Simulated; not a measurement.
# Simulated STM of Au(533), part 4 of 4

Aim: Tersoff-Hamann images and vacuum spectra of Au(533).

Plane-wave DFT, PBE, built-in PAW (the session's first sound run).

So far, work function, upper face (eV): step 2 (relaxing the slab, PBE) 5.21; step 3 (images and spectra, PBE) 5.20; step 4 (another functional: hamiltonian.xc = "lda") 5.62; step 5 (another functional: hamiltonian.xc = "rpbe") 5.03.

### 7. Varying the input

This step: plane-wave DFT, PBE, built-in PAW; Tersoff-Hamann images, but for the change named below.

Another changed input: it repeats the earlier run that gave the images with hamiltonian.xc from pbe to lda and kpoints.mp_grid.grid from [22, 8, 1] to [28, 10, 1]; its output block differs too.

input.yaml reads:

```yaml
crystal:
  lattice:
    - [2.88499567, -8.0e-10, 0.0]
    - [-1.4424978325, 9.4590908704, 0.0]
    - [0.0, 0.0, 23.2219416696]
  atoms:
    - { symbol: Au, position: [0.11627907, 0.23255814, 0.3660331303] }
    - { symbol: Au, position: [0.488372095, 0.97674419, 0.3928265042] }
    - { symbol: Au, position: [0.860465115, 0.72093023, 0.4196198782] }
    - { symbol: Au, position: [0.2361193704, 0.4706647009, 0.4356491761] }
    - { symbol: Au, position: [0.6141696605, 0.2270448739, 0.4774457221] }
    - { symbol: Au, position: [0.9784254639, 0.956045017, 0.5043890223] }
    - { symbol: Au, position: [0.3414921019, 0.6817449869, 0.5278134664] }
    - { symbol: Au, position: [0.7203923416, 0.4401212739, 0.5724487754] }
    - { symbol: Au, position: [0.0961996854, 0.1898503525, 0.5890901583] }
    - { symbol: Au, position: [0.4745964606, 0.9465512967, 0.6178728916] }
    - { symbol: Au, position: [0.8493697408, 0.6960732594, 0.6347965742] }
kpoints:
  mp_grid: { grid: [28, 10, 1] }
hamiltonian:
  xc: lda
scf:
  occupations: { method: fermi_dirac, width: 0.05 }
  convergence: { dr2_threshold: 1.0e-09 }
  n_extra_bands: 23
efield:
  axis: 3
  dipole_correction: true
  ramp_position: 0.97
  ramp_width: 0.06
output:
  band_densities: [{ e_range: [-0.4, 0] }, { e_range: [0, 0.4] }]
  write_potential: true
  write_density: true
  volumetric_format: npy
```

The run is started by

```sh
$ dft run input.yaml --threads 4 --pin off --max-ram 12288MiB --backend cpu --events-out ev --progress --plain --runs-dir out
```

Numbers of over 12 decimals in the logs are rounded to 6 here.

The program printed:

```text
[...]
Crystal: 11 atoms, lattice volume = 633.714 Å³
Basis set: ecut = 420 eV, 12355 PW (Γ)
Bands: 128, of which v1, the nominal top of the filled ones, is band 105 counted from 1 (104 counted from 0)
Symmetry: 1 space group operations
[...]
k-points: 142 of 280 (time reversal used)
[...]
SCF iter   1: F=—  HF=-141509.653036 eV  |F-HF|=—  |Δ(HF+E_count)|=         —  Δρ=4.83e-3  dr2=2.07e-1  ethr=1.77e-3  p=-0.000 e·Å  D=-4.84e-5 V/Å  ΔV_dip=0.00 eV  dr2_dipole=1.27e-4  V_vac-E_F(+/−)=5.28/5.28 eV  ⟨swp⟩=7.7  Hψ=79921  notcnv=0  defer=1247
[...]
SCF iter  10: F=-141509.624423 eV  HF=-141509.624423 eV  |F-HF|=4.07e-10  |Δ(HF+E_count)|=   4.13e-9  Δρ=1.31e-7  dr2=1.39e-10  ethr=1.00e-12  p=-0.004 e·Å  D=-1.04e-3 V/Å  ΔV_dip=0.02 eV  dr2_dipole=2.03e-12  V_vac-E_F(+/−)=5.64/5.61 eV  ⟨swp⟩=16.3  Hψ=71073  notcnv=0
SCF 1 converged in 10 iterations: F = -141509.624423 eV  dr2 = 1.39e-10
[...]
SCF converged after 10 iterations
Free energy (F): -141509.624423 eV
[...]
Internal energy: -141509.596174 eV  (E = F + TS)
E sigma→0 (E₀):  -141509.610298 eV
Entropy (-TS):   -0.028249 eV (-2.568 meV/atom)
Fermi energy:    1.919959 eV
Dipole field:    D = -0.001039 V/Å  (p = -0.003639 e·Å, saw-weighted, corrected)
Work function:   Φ+ = 5.6383 eV   Φ− = 5.6142 eV
[...]
--- Band table (eV; the first three rows and the last of 142) ---
  k-point 0: bands = [... 101 lower, 0.2183, 0.2831, 0.5084, 0.6104, 0.8627, 1.6592, 2.5056, 2.9272, ... 19 higher]
  k-point 1: bands = [... 101 lower, 0.2188, 0.2743, 0.5222, 0.6235, 0.8995, 1.5991, 2.4743, 2.7196, ... 19 higher]
  k-point 2: bands = [... 101 lower, 0.2617, 0.3018, 0.5541, 0.6561, 1.0171, 1.4442, 2.1657, 2.5598, ... 19 higher]
  k-point 141: bands = [... 101 lower, 2.3536, 2.8273, 3.1302, 3.1994, 3.2694, 4.1969, 4.3784, 4.5246, ... 19 higher]
--- Band densities, each state counted as filled ---
  window                                       electrons  max residual (eV)  cut levels
  e_range: [-0.4, 0]                            1.657143             2.8e-6           0
  e_range: [0, 0.4]                             1.107143             1.6e-5           0
```

Wall time 8.2 min (4 threads of Arm Neoverse V2, shared host); peak memory 10 GiB; 33 min of CPU time.

Numbers from this step:

* energy at zero smearing: -141509.6103 eV
* work function, upper face: 5.638 eV
* work function, lower face: 5.614 eV
* dipole along the normal: -0.003639 e·Å
* decay constant at -0.4 V: 1.293 Å⁻¹
* decay constant at +0.4 V: 1.285 Å⁻¹
* step between the vacuum levels: 0.02413 eV

Tip height over the top atom over a1 and a2. Constant current at the density 4.318e-05 e/Å^3, sample bias -0.4 V.

Ten even steps from '_' (2.10 Å) to '@' (3.41 Å):
```
++++++++++++++**************++++++++++++
**********####################**********
########################################
%%%%%%%%%%%%%%%%%%%%%%%%%%%%%%%%%%%%%%%%
@@@@@@@@@@@@@@@@@@@@@@@@@@@@@@@@@@@@@@@@
@@@@@@@@@@@@@@@@@@@@@@@@@@@@@@@@@@@@@@@@
@@@@@@@@@@@@@@@@@@@@@@@@@@@@@@@@@@@@@@@@
@@@@@@@@@@@@@@@@@@@@@@@@@@@@@@@@@@@@@@@@
%%%%%%%%%%%%%%%%%%%%%%%%%%%%%%%%%%%%%%%%
########**********######################
++++++++++++++++++++++++++++++++++++++++
::::::::::::::::::::::----------------::
________________________..........______
________________________________________
________________________________________
________________________________________
..................________________......
........................................
::::::::::::::::::::::::::::::::::::::::
::::::--------------------------------::
========================================
++++++++++++++++++++++++++++++++++++++++
```
Columns: a1 from 0 to 0.95; rows upwards: a2 from 0 to 0.984.

Tip height over the top atom over a1 and a2. Constant current at the density 2.956e-05 e/Å^3, sample bias +0.4 V.

Ten even steps from '0' (2.09 Å) to '9' (3.41 Å):
```
55556666666666665555
66666777777777766666
77777777777777777777
88888888888888888888
99999999999999999999
99999999999999999999
99999999999999999999
99999999999999999999
88888888888888888888
77777666777777777777
55555555555555555555
33222222233333333333
00000000001111111111
00000000000000000000
00000000000000000000
00000000000000000000
11111111111111111111
22222111111111111111
22222222222222222222
33333333333333333333
44444444445544444444
55555555556655555555
```
Columns: a1 from 0 to 0.95; rows upwards: a2 from 0 to 0.984.

| quantity | this run | earlier run | difference |
| --- | --- | --- | --- |
| work function, upper face (eV) | 5.638 | 5.203 | 0.44 |
| work function, lower face (eV) | 5.614 | 5.182 | 0.43 |
| dipole along the normal (e·Å) | -0.003639 | -0.003099 | -5.4e-4 |
| decay constant at -0.4 V (Å⁻¹) | 1.293 | 1.232 | 0.060 |
| corrugation at -0.4 V, setpoint from 3 Å (Å) | 1.317 | 1.376 | -0.060 |
| decay constant at +0.4 V (Å⁻¹) | 1.285 | 1.242 | 0.043 |
| corrugation at +0.4 V, setpoint from 3 Å (Å) | 1.325 | 1.323 | 0.0021 |

What moves beyond 0.01 in its unit (for the dipole 0.5 % and 5e-5 e·Å, for corrugations under 0.1 Å a tenth of their size): work function, upper face (+0.436 eV), work function, lower face (+0.432 eV), dipole along the normal (-0.000541 e·Å), decay constant at -0.4 V (+0.0604 Å⁻¹) and corrugation at -0.4 V, setpoint from 3 Å (-0.0597 Å), among others.

### 8. Summary of results

- work function: 5.20 eV
- filled states, sample bias -0.05 V, setpoint the mean density at 3 Å: corrugation 1.4 Å, highest over Au
- filled states, sample bias -0.05 V, setpoint the mean density at 5 Å: corrugation 1.3 Å, highest over Au
- filled states, sample bias -0.4 V, setpoint the mean density at 3 Å: corrugation 1.4 Å, highest over Au
- filled states, sample bias -0.4 V, setpoint the mean density at 5 Å: corrugation 1.2 Å, highest over Au
- filled states, sample bias -1.2 V, setpoint the mean density at 3 Å: corrugation 1.2 Å, highest over Au
- filled states, sample bias -1.2 V, setpoint the mean density at 5 Å: corrugation 0.95 Å, highest over Au
- empty states, sample bias +0.05 V, setpoint the mean density at 3 Å: corrugation 1.3 Å, highest over Au
- empty states, sample bias +0.05 V, setpoint the mean density at 5 Å: corrugation 1.2 Å, highest over Au
- empty states, sample bias +0.4 V, setpoint the mean density at 3 Å: corrugation 1.3 Å, highest over Au
- empty states, sample bias +0.4 V, setpoint the mean density at 5 Å: corrugation 1.1 Å, highest over Au
- empty states, sample bias +1.2 V, setpoint the mean density at 3 Å: corrugation 1.3 Å, highest over Au
- empty states, sample bias +1.2 V, setpoint the mean density at 5 Å: corrugation 0.98 Å, highest over Au

The bright spots lie over Au in the filled states and over Au in the empty states, with corrugations from 0.95 to 1.4 Å. Between 3 and 5 Å the density falls as exp(−2κz) with κ from 1.15 to 1.26 Å⁻¹, so the current drops by a factor of 9.9 to 12 per ångström. On this stepped face the corrugation is mostly the profile of the step. Windows of 0.1 eV or less hold few states of the mesh, so their images are sensitive to sampling. The Tersoff-Hamann model takes an s-wave tip and leaves out forces between tip and sample. The in-plane cell was held at the value typed in, not relaxed. Spin-orbit coupling is left out, which matters for the bands of elements this heavy.

[Logs are printed without paths, hosts, clocks, repeated set-up lines and the standing remarks that a program may print on its own settings, such as how far it seeks lower states.]

[Hosts, paths, dates, database ids (printed as entryN), source tags and the programs' standing remarks are cut or masked in the printed files.]
